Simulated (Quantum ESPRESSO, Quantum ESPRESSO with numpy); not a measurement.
# LuInN2 (invented, started as alpha-NaFeO2): deformation potentials from strained cells

What does a small strain do to the gap and valleys of LuInN2 (invented, started as alpha-NaFeO2)? The cell was relaxed beforehand at this level; its volume lies 10.8 % over that of the starting entry.

Method: DFT PBE, scalar-relativistic, plane waves, SSSP efficiency pseudopotentials, in Quantum ESPRESSO 7.5.

Most raw output is cut from this account.

### 1. The starting structure

Symmetry: R-3m, No. 166, trigonal system. The conventional cell has a = 3.387 Å, b = 3.387 Å, c = 16.082 Å, α = 90.00°, β = 90.00°, γ = 120.00°. Nearest to In lie 6 N at 2.38 Å. Nearest to Lu lie 6 N at 2.36 Å. Nearest to N lie 3 Lu at 2.36 Å and 3 In at 2.38 Å. Farther neighbours and most contacts between anions are not listed.

### 2. Ground state

The self-consistent density of the unstrained cell, on which its band runs build.

The input, scf.in:

```
 &control
    calculation='scf',
    prefix='x',
    outdir='./tmp',
    pseudo_dir='./pseudo',
    tprnfor=.true.,
    tstress=.true.,
 /
 &system
    ibrav=0,
    nat=4,
    ntyp=3,
    ecutwfc=60.0,
    ecutrho=480.0,
    occupations='fixed',
    nbnd=26,
 /
 &electrons
    conv_thr=1.0d-12,
    mixing_beta=0.7,
    electron_maxstep=100,
 /
ATOMIC_SPECIES
 In    114.8180  In.upf
 Lu    174.9668  Lu.upf
 N      14.0070  N.upf
CELL_PARAMETERS angstrom
     1.693300925    0.977627745    5.360695482
    -1.693300925    0.977627745    5.360695482
     0.000000000   -1.955255490    5.360695482
ATOMIC_POSITIONS crystal
 In     0.000000000   0.000000000   0.000000000
 Lu     0.500000000   0.500000000   0.500000000
 N      0.248737837   0.248737837   0.248737837
 N      0.751262163   0.751262163   0.751262163
K_POINTS automatic
 9 9 9 0 0 0
```

On the command line:

```console
$ OMP_NUM_THREADS=1 mpirun -n 4 pw.x -nk 4 -in scf.in > scf.out
```

Run time: 68 s. Hardware: 4 MPI ranks of Intel Xeon 6975P-C (Granite Rapids), shared host; peak memory 0.27 GiB.

This step gave:

```yaml
free_energy: -17219.3472 eV
energy_per_atom: -4304.8368 eV
volume_per_atom: 13.31 Å³
pressure: -0.009000 GPa
gap_on_the_ground_state_mesh: 1.210 eV
```

At this level the gap is 1.21 eV on the k-mesh of the self-consistent run, which can miss the band edges.

### 3. Effective masses

The curvature is taken from levels at small steps around each extremum, in 13 directions and at two step lengths.

The input, bands.in:

```
 &control
  verbosity = 'high'
    calculation='bands',
    prefix='x',
    outdir='./tmp',
    pseudo_dir='./pseudo',
 /
 &system
  nbnd = 34
    ibrav=0,
    nat=4,
    ntyp=3,
    ecutwfc=60.0,
    ecutrho=480.0,
    occupations='fixed',
 /
 &electrons
  diago_full_acc = .true.
  diago_thr_init = 1.0d-9
    conv_thr=1.0d-12,
    mixing_beta=0.7,
    electron_maxstep=100,
 /
ATOMIC_SPECIES
 In    114.8180  In.upf
 Lu    174.9668  Lu.upf
 N      14.0070  N.upf
CELL_PARAMETERS angstrom
     1.693300925    0.977627745    5.360695482
    -1.693300925    0.977627745    5.360695482
     0.000000000   -1.955255490    5.360695482
ATOMIC_POSITIONS crystal
 In     0.000000000   0.000000000   0.000000000
 Lu     0.500000000   0.500000000   0.500000000
 N      0.248737837   0.248737837   0.248737837
 N      0.751262163   0.751262163   0.751262163
K_POINTS crystal
 159
   0.000000000  0.000000000  0.000000000 1
   0.002155978 -0.002155978  0.000000000 1
   0.001244754  0.001244754 -0.002489509 1
   0.006825449  0.006825449  0.006825449 1
   0.002404681 -0.000644332 -0.001760348 1
   0.000644332 -0.002404681  0.001760348 1
   0.006350828  0.003301815  0.004826322 1
  -0.003301815 -0.006350828 -0.004826322 1
      [... 151 more points cut here ...]
```

On the command line:

```console
$ OMP_NUM_THREADS=1 mpirun -n 4 pw.x -nk 4 -in bands.in > bands.out
```

Wall time 64 s (4 MPI ranks); peak memory 0.23 GiB; 4.3 min of CPU time.

Numbers from this step:

```yaml
gap: 1.201 eV
least_direct_gap_at_the_extrema: 1.376 eV
```

Principal masses from central differences at 0.008 and 0.03 1/Å; none where several bands meet, where no mass tensor could be fitted or where the gap at the point is too small for a parabola; 0.04 and 0.08 1/Å away from Γ, extrapolated to zero step, since the plane-wave count jumps with k. Band extrema:

```csv
band,point,k1,k2,k3,valleys in the zone,degeneracy,E - E_VBM (eV),direct gap there (eV),m1 (m_e),m2 (m_e),m3 (m_e),DOS mass of one valley (m_e),conductivity mass (m_e),non-parabolicity (1/eV)
conduction,Γ,0,0,0,1,1,1.201,1.376,0.122,0.145,0.145,0.137,0.136,-
valence,T,-0.5,-0.5,0.5,1,2,0,2.896,-,-,-,-,-,-
valence,Γ-S_0 0.22,0,0.0743,-0.0743,6,1,-0.0059,2.261,0.32,0.619,3.2,0.859,0.594,-
```

The refined gap is 1.201 eV, 9 meV under the value on the ground-state mesh, which misses an extremum. Spin–orbit coupling is left out, and with these heavy atoms it can move the edges and change the masses.

### 4. Ground state of the strained cell: uniform, +1 %

Uniform scaling of the cell gives the volume potentials and the stiffness against it.

The cell differs from the one that the last finished run ended in (a 5.706 → 5.763 Å, b 5.706 → 5.763 Å, c 5.706 → 5.763 Å).

The input, relax.in:

```
 &control
    calculation='relax',
    prefix='x',
    outdir='./tmp',
    pseudo_dir='./pseudo',
    tprnfor=.true.,
    tstress=.true.,
    forc_conv_thr=1.5d-04,
    etot_conv_thr=1.0d-06,
    nstep=40,
 /
 &system
    ibrav=0,
    nat=4,
    ntyp=3,
    ecutwfc=60.0,
    ecutrho=480.0,
    occupations='fixed',
    nbnd=26,
 /
 &electrons
    conv_thr=1.0d-10,
    mixing_beta=0.7,
    electron_maxstep=100,
 /
 &ions
 /
ATOMIC_SPECIES
 In    114.8180  In.upf
 Lu    174.9668  Lu.upf
 N      14.0070  N.upf
CELL_PARAMETERS angstrom
     1.710233935    0.987404023    5.414302437
    -1.710233935    0.987404023    5.414302437
     0.000000000   -1.974808045    5.414302437
ATOMIC_POSITIONS crystal
 In     0.000000000   0.000000000   0.000000000
 Lu     0.500000000   0.500000000   0.500000000
 N      0.248737837   0.248737837   0.248737837
 N      0.751262163   0.751262163   0.751262163
K_POINTS automatic
 6 6 6 0 0 0
```

On the command line:

```console
$ OMP_NUM_THREADS=1 mpirun -n 4 pw.x -nk 4 -in relax.in > relax.out
```

It took 1.8 min on 4 MPI ranks; peak memory 0.26 GiB; 7.2 min of CPU time.

Hardly anything moved in the relaxation; the energy changed by under 0.2 meV an atom.

### 5. Strained cell: uniform, +1 %

The levels at the band extrema in this cell.

The input, bands.in:

```
 &control
  verbosity = 'high'
    calculation='bands',
    prefix='x',
    outdir='./tmp',
    pseudo_dir='./pseudo',
 /
 &system
  nbnd = 32
    ibrav=0,
    nat=4,
    ntyp=3,
    ecutwfc=60.0,
    ecutrho=480.0,
    occupations='fixed',
 /
 &electrons
  diago_full_acc = .true.
  diago_thr_init = 1.0d-9
    conv_thr=1.0d-10,
    mixing_beta=0.7,
    electron_maxstep=100,
 /
 ATOMIC_SPECIES
 In    114.8180  In.upf
 Lu    174.9668  Lu.upf
 N      14.0070  N.upf
CELL_PARAMETERS angstrom
     1.710233935    0.987404023    5.414302437
    -1.710233935    0.987404023    5.414302437
     0.000000000   -1.974808045    5.414302437
ATOMIC_POSITIONS crystal
 In     0.000000000   0.000000000   0.000000000
 Lu     0.500000000   0.500000000   0.500000000
 N      0.248523845   0.248523845   0.248523845
 N      0.751476155   0.751476155   0.751476155
K_POINTS crystal
 2
   0.000000000  0.000000000  0.000000000 1
   0.500000000  0.500000000  0.500000000 1
```

On the command line:

```console
$ OMP_NUM_THREADS=1 mpirun -n 4 pw.x -nk 4 -in bands.in > bands.out
```

Run time: 4 s. Hardware: 4 MPI ranks; peak memory 0.23 GiB.

From the highest filled level of the list; bands 1 to 24 are filled. Levels at the listed points:

```csv
k1,k2,k3,band 22 (eV),band 23 (eV),band 24 (eV),band 25 (eV),band 26 (eV),band 27 (eV)
0,0,0,-0.3087,-0.3087,-0.1662,1.006,4.245,4.731
0.5,0.5,0.5,-1.984,0,0,2.833,3.524,4.599
```

### 6. Ground state of the strained cell: uniform, -1 %

The opposite sign, so that central differences cancel the even orders.

The cell differs from the one that the last finished run ended in (a 5.763 → 5.649 Å, b 5.763 → 5.649 Å, c 5.763 → 5.649 Å).

relax.in: that of step 4 with these lines changed.

```diff
@@ -32,5 +32,5 @@
 CELL_PARAMETERS angstrom
-     1.710233935    0.987404023    5.414302437
-    -1.710233935    0.987404023    5.414302437
-     0.000000000   -1.974808045    5.414302437
+     1.676367916    0.967851468    5.307088527
+    -1.676367916    0.967851468    5.307088527
+     0.000000000   -1.935702935    5.307088527
 ATOMIC_POSITIONS crystal
```

On the command line:

```console
$ OMP_NUM_THREADS=1 mpirun -n 4 pw.x -nk 4 -in relax.in > relax.out
```

Run time: 1.7 min. Hardware: 4 MPI ranks; peak memory 0.25 GiB.

No atom moved by 0.005 Å in the relaxation.

### 7. Strained cell: uniform, -1 %

bands.in: that of step 5 with these lines changed.

```diff
@@ -28,5 +28,5 @@
 CELL_PARAMETERS angstrom
-     1.710233935    0.987404023    5.414302437
-    -1.710233935    0.987404023    5.414302437
-     0.000000000   -1.974808045    5.414302437
+     1.676367916    0.967851468    5.307088527
+    -1.676367916    0.967851468    5.307088527
+     0.000000000   -1.935702935    5.307088527
 ATOMIC_POSITIONS crystal
@@ -34,4 +34,4 @@
  Lu     0.500000000   0.500000000   0.500000000
- N      0.248523845   0.248523845   0.248523845
- N      0.751476155   0.751476155   0.751476155
+ N      0.248940051   0.248940051   0.248940051
+ N      0.751059949   0.751059949   0.751059949
 K_POINTS crystal
```

On the command line:

```console
$ OMP_NUM_THREADS=1 mpirun -n 4 pw.x -nk 4 -in bands.in > bands.out
```

It took 4.3 s on 4 MPI ranks; peak memory 0.22 GiB; 16 s of CPU time.

From the highest filled level of the list; bands 1 to 24 are filled. Levels at the listed points:

```csv
k1,k2,k3,band 22 (eV),band 23 (eV),band 24 (eV),band 25 (eV),band 26 (eV),band 27 (eV)
0,0,0,-0.3662,-0.3662,-0.1864,1.399,4.422,4.806
0.5,0.5,0.5,-2.191,0,0,2.944,3.897,4.657
```

### 8. Ground state of the strained cell: along x, +1 %

A stretch along x gives the potentials and stresses for that axis.

The cell differs from the one that the last finished run ended in (a 5.649 → 5.711 Å, b 5.649 → 5.711 Å, c 5.649 → 5.706 Å, γ 34.5 → 34.8°).

relax.in: that of step 6 with these lines changed.

```diff
@@ -32,5 +32,5 @@
 CELL_PARAMETERS angstrom
-     1.676367916    0.967851468    5.307088527
-    -1.676367916    0.967851468    5.307088527
-     0.000000000   -1.935702935    5.307088527
+     1.710233935    0.977627745    5.360695482
+    -1.710233935    0.977627745    5.360695482
+     0.000000000   -1.955255490    5.360695482
 ATOMIC_POSITIONS crystal
```

On the command line:

```console
$ OMP_NUM_THREADS=1 mpirun -n 4 pw.x -nk 4 -in relax.in > relax.out
```

Elapsed: 3.5 min, on 4 MPI ranks; peak memory 0.27 GiB.

Hardly anything moved in the relaxation; the energy changed by under 0.2 meV an atom.

### 9. Strained cell: along x, +1 %

bands.in: that of step 7 with these lines changed.

```diff
@@ -28,5 +28,5 @@
 CELL_PARAMETERS angstrom
-     1.676367916    0.967851468    5.307088527
-    -1.676367916    0.967851468    5.307088527
-     0.000000000   -1.935702935    5.307088527
+     1.710233935    0.977627745    5.360695482
+    -1.710233935    0.977627745    5.360695482
+     0.000000000   -1.955255490    5.360695482
 ATOMIC_POSITIONS crystal
@@ -34,4 +34,4 @@
  Lu     0.500000000   0.500000000   0.500000000
- N      0.248940051   0.248940051   0.248940051
- N      0.751059949   0.751059949   0.751059949
+ N      0.248091526   0.248091526   0.249745042
+ N      0.751908474   0.751908474   0.750254958
 K_POINTS crystal
```

On the command line:

```console
$ OMP_NUM_THREADS=1 mpirun -n 4 pw.x -nk 4 -in bands.in > bands.out
```

It took 4 s on 4 MPI ranks; peak memory 0.23 GiB.

From the highest filled level of the list; bands 1 to 24 are filled. Levels at the listed points:

```csv
k1,k2,k3,band 22 (eV),band 23 (eV),band 24 (eV),band 25 (eV),band 26 (eV),band 27 (eV)
0,0,0,-0.3627,-0.3368,-0.1626,1.121,4.264,4.682
0.5,0.5,0.5,-2.054,-0.0423,0,2.829,3.631,4.539
```

### 10. Ground state of the strained cell: along z, +1 %

A stretch along z gives the potentials and stresses for that axis.

The cell differs from the one that the last finished run ended in (a 5.711 → 5.757 Å, b 5.711 → 5.757 Å, c 5.706 → 5.757 Å, α 34.6 → 34.2°, β 34.6 → 34.2°, γ 34.8 → 34.2°).

relax.in: that of step 8 with these lines changed.

```diff
@@ -32,5 +32,5 @@
 CELL_PARAMETERS angstrom
-     1.710233935    0.977627745    5.360695482
-    -1.710233935    0.977627745    5.360695482
-     0.000000000   -1.955255490    5.360695482
+     1.693300925    0.977627745    5.414302437
+    -1.693300925    0.977627745    5.414302437
+     0.000000000   -1.955255490    5.414302437
 ATOMIC_POSITIONS crystal
```

On the command line:

```console
$ OMP_NUM_THREADS=1 mpirun -n 4 pw.x -nk 4 -in relax.in > relax.out
```

The job ended after 72 s (4 MPI ranks; peak memory 0.26 GiB).

Hardly anything moved in the relaxation; the energy changed by under 0.2 meV an atom.

### 11. Strained cell: along z, +1 %

bands.in: that of step 9 with these lines changed.

```diff
@@ -28,5 +28,5 @@
 CELL_PARAMETERS angstrom
-     1.710233935    0.977627745    5.360695482
-    -1.710233935    0.977627745    5.360695482
-     0.000000000   -1.955255490    5.360695482
+     1.693300925    0.977627745    5.414302437
+    -1.693300925    0.977627745    5.414302437
+     0.000000000   -1.955255490    5.414302437
 ATOMIC_POSITIONS crystal
@@ -34,4 +34,4 @@
  Lu     0.500000000   0.500000000   0.500000000
- N      0.248091526   0.248091526   0.249745042
- N      0.751908474   0.751908474   0.750254958
+ N      0.248712588   0.248712588   0.248712588
+ N      0.751287412   0.751287412   0.751287412
 K_POINTS crystal
```

On the command line:

```console
$ OMP_NUM_THREADS=1 mpirun -n 4 pw.x -nk 4 -in bands.in > bands.out
```

Run time: 3.9 s. Hardware: 4 MPI ranks; peak memory 0.23 GiB; 15 s of CPU time.

From the highest filled level of the list; bands 1 to 24 are filled. Levels at the listed points:

```csv
k1,k2,k3,band 22 (eV),band 23 (eV),band 24 (eV),band 25 (eV),band 26 (eV),band 27 (eV)
0,0,0,-0.3262,-0.3262,-0.2296,1.111,4.341,4.755
0.5,0.5,0.5,-2.029,0,0,2.915,3.63,4.636
```

### 12. Ground state of the strained cell: along z, -1 %

The cell differs from the one that the last finished run ended in (a 5.757 → 5.656 Å, b 5.757 → 5.656 Å, c 5.757 → 5.656 Å, α 34.2 → 34.8°, β 34.2 → 34.8°, γ 34.2 → 34.8°).

relax.in: that of step 10 with these lines changed.

```diff
@@ -32,5 +32,5 @@
 CELL_PARAMETERS angstrom
-     1.693300925    0.977627745    5.414302437
-    -1.693300925    0.977627745    5.414302437
-     0.000000000   -1.955255490    5.414302437
+     1.693300925    0.977627745    5.307088527
+    -1.693300925    0.977627745    5.307088527
+     0.000000000   -1.955255490    5.307088527
 ATOMIC_POSITIONS crystal
```

On the command line:

```console
$ OMP_NUM_THREADS=1 mpirun -n 4 pw.x -nk 4 -in relax.in > relax.out
```

Wall time 74 s (4 MPI ranks); peak memory 0.26 GiB; 4.9 min of CPU time.

### 13. Strained cell: along z, -1 %

bands.in: that of step 11 with these lines changed.

```diff
@@ -28,5 +28,5 @@
 CELL_PARAMETERS angstrom
-     1.693300925    0.977627745    5.414302437
-    -1.693300925    0.977627745    5.414302437
-     0.000000000   -1.955255490    5.414302437
+     1.693300925    0.977627745    5.307088527
+    -1.693300925    0.977627745    5.307088527
+     0.000000000   -1.955255490    5.307088527
 ATOMIC_POSITIONS crystal
@@ -34,4 +34,4 @@
  Lu     0.500000000   0.500000000   0.500000000
- N      0.248712588   0.248712588   0.248712588
- N      0.751287412   0.751287412   0.751287412
+ N      0.248768235   0.248768235   0.248768235
+ N      0.751231765   0.751231765   0.751231765
 K_POINTS crystal
```

On the command line:

```console
$ OMP_NUM_THREADS=1 mpirun -n 4 pw.x -nk 4 -in bands.in > bands.out
```

The job ended after 4 s (4 MPI ranks; peak memory 0.23 GiB; 15 s of CPU time).

From the highest filled level of the list; bands 1 to 24 are filled. Levels at the listed points:

```csv
k1,k2,k3,band 22 (eV),band 23 (eV),band 24 (eV),band 25 (eV),band 26 (eV),band 27 (eV)
0,0,0,-0.3469,-0.3469,-0.1222,1.284,4.326,4.783
0.5,0.5,0.5,-2.139,0,0,2.869,3.783,4.621
```

### 14. Deformation potentials

Levels of different cells share no zero. Differences between bands need none; single edges are taken against the potential at the nuclei and a deep semicore band.

This step: DFT PBE, scalar-relativistic, plane waves, SSSP efficiency pseudopotentials (Quantum ESPRESSO with numpy post-processing).

This step gave:

- modulus for uniform scaling (Voigt): 166.9 GPa
- conduction volume potential: -4.074 eV, from the deepest semicore band
- valence volume potential: 2.474 eV, from the deepest semicore band
- bulk modulus: 166.5 GPa
- volume deformation potential of the gap: -6.548 eV, dE_gap/dlnV
- pressure coefficient of the gap: 39.9 meV/GPa

Central differences at +-0.01; hydro per unit volume strain; mean over a degenerate set; potential at the nuclei: smooth potential under a Gaussian of 0.2 Å, mean over atoms; neither reference gives absolute potentials. Deformation, by row:

```csv
strain,band,point,kx (Å⁻¹),ky (Å⁻¹),kz (Å⁻¹),"dE/d(strain), from the electrostatic potential at the nuclei (eV)",the same from the deepest semicore band (eV),lowest branch less the mean (eV),highest branch less the mean (eV)
hydro,conduction,Γ,0,0,0,-5.233,-4.074,-,-
hydro,valence,T,0,0,-0.586,1.315,2.474,0,0
zz,conduction,Γ,0,0,0,-5.666,-4.188,-,-
zz,valence,T,0,0,-0.586,2.964,4.442,0,0
```

One per cent more volume, by uniform scaling, moves the gap of 1.20 eV by -65 meV.

### 15. Ground state of the strained cell: along x, -1 %

A run of this session that gave no result, listed at the end.

This step: DFT PBE, scalar-relativistic, plane waves, SSSP efficiency pseudopotentials (Quantum ESPRESSO 7.5).

The cell differs from the one that the last finished run ended in (a 5.656 → 5.701 Å, b 5.656 → 5.701 Å, c 5.656 → 5.706 Å, α 34.8 → 34.5°, β 34.8 → 34.5°, γ 34.8 → 34.2°).

relax.in: that of step 12 with these lines changed.

```diff
@@ -32,5 +32,5 @@
 CELL_PARAMETERS angstrom
-     1.693300925    0.977627745    5.307088527
-    -1.693300925    0.977627745    5.307088527
-     0.000000000   -1.955255490    5.307088527
+     1.676367916    0.977627745    5.360695482
+    -1.676367916    0.977627745    5.360695482
+     0.000000000   -1.955255490    5.360695482
 ATOMIC_POSITIONS crystal
```

On the command line:

```console
$ OMP_NUM_THREADS=1 mpirun -n 4 pw.x -nk 4 -in relax.in > relax.out
```

Run time: 3.9 min. Hardware: 4 MPI ranks; peak memory 0.17 GiB.

The run was cut off at the time limit before the relaxation met all its tests.

### 16. What came out

| Property | Result |
| --- | --- |
| modulus for uniform scaling (Voigt) | 166.9 GPa |
| conduction volume potential | -4.074 eV, from the deepest semicore band |
| valence volume potential | 2.474 eV, from the deepest semicore band |
| bulk modulus | 166.5 GPa |
| volume deformation potential of the gap | -6.548 eV, dE_gap/dlnV |
| pressure coefficient of the gap | 39.9 meV/GPa |

What this shows: The gap changes by -6.55 eV per unit of uniform volume strain, and by 40 meV per GPa of hydrostatic pressure. Uniform shrinking of the cell opens the gap. Differences between bands need no reference. Shifts of a single edge depend on the reference, and neither one used here is absolute. Spin–orbit coupling is left out, which can shift and split bands of the heavier elements. The structure was built on a prototype and is not known to exist; its stability against other structures was not tested.

[Launcher and loader lines and one remark on files are left out of these logs.]

[Logs are printed without paths, hosts, clocks, repeated set-up lines and the standing remarks that a program may print on its own settings, such as how far it seeks lower states.]

[Hosts, paths, dates, database ids (printed as entryN), source tags and the programs' standing remarks are cut or masked in the printed files.]
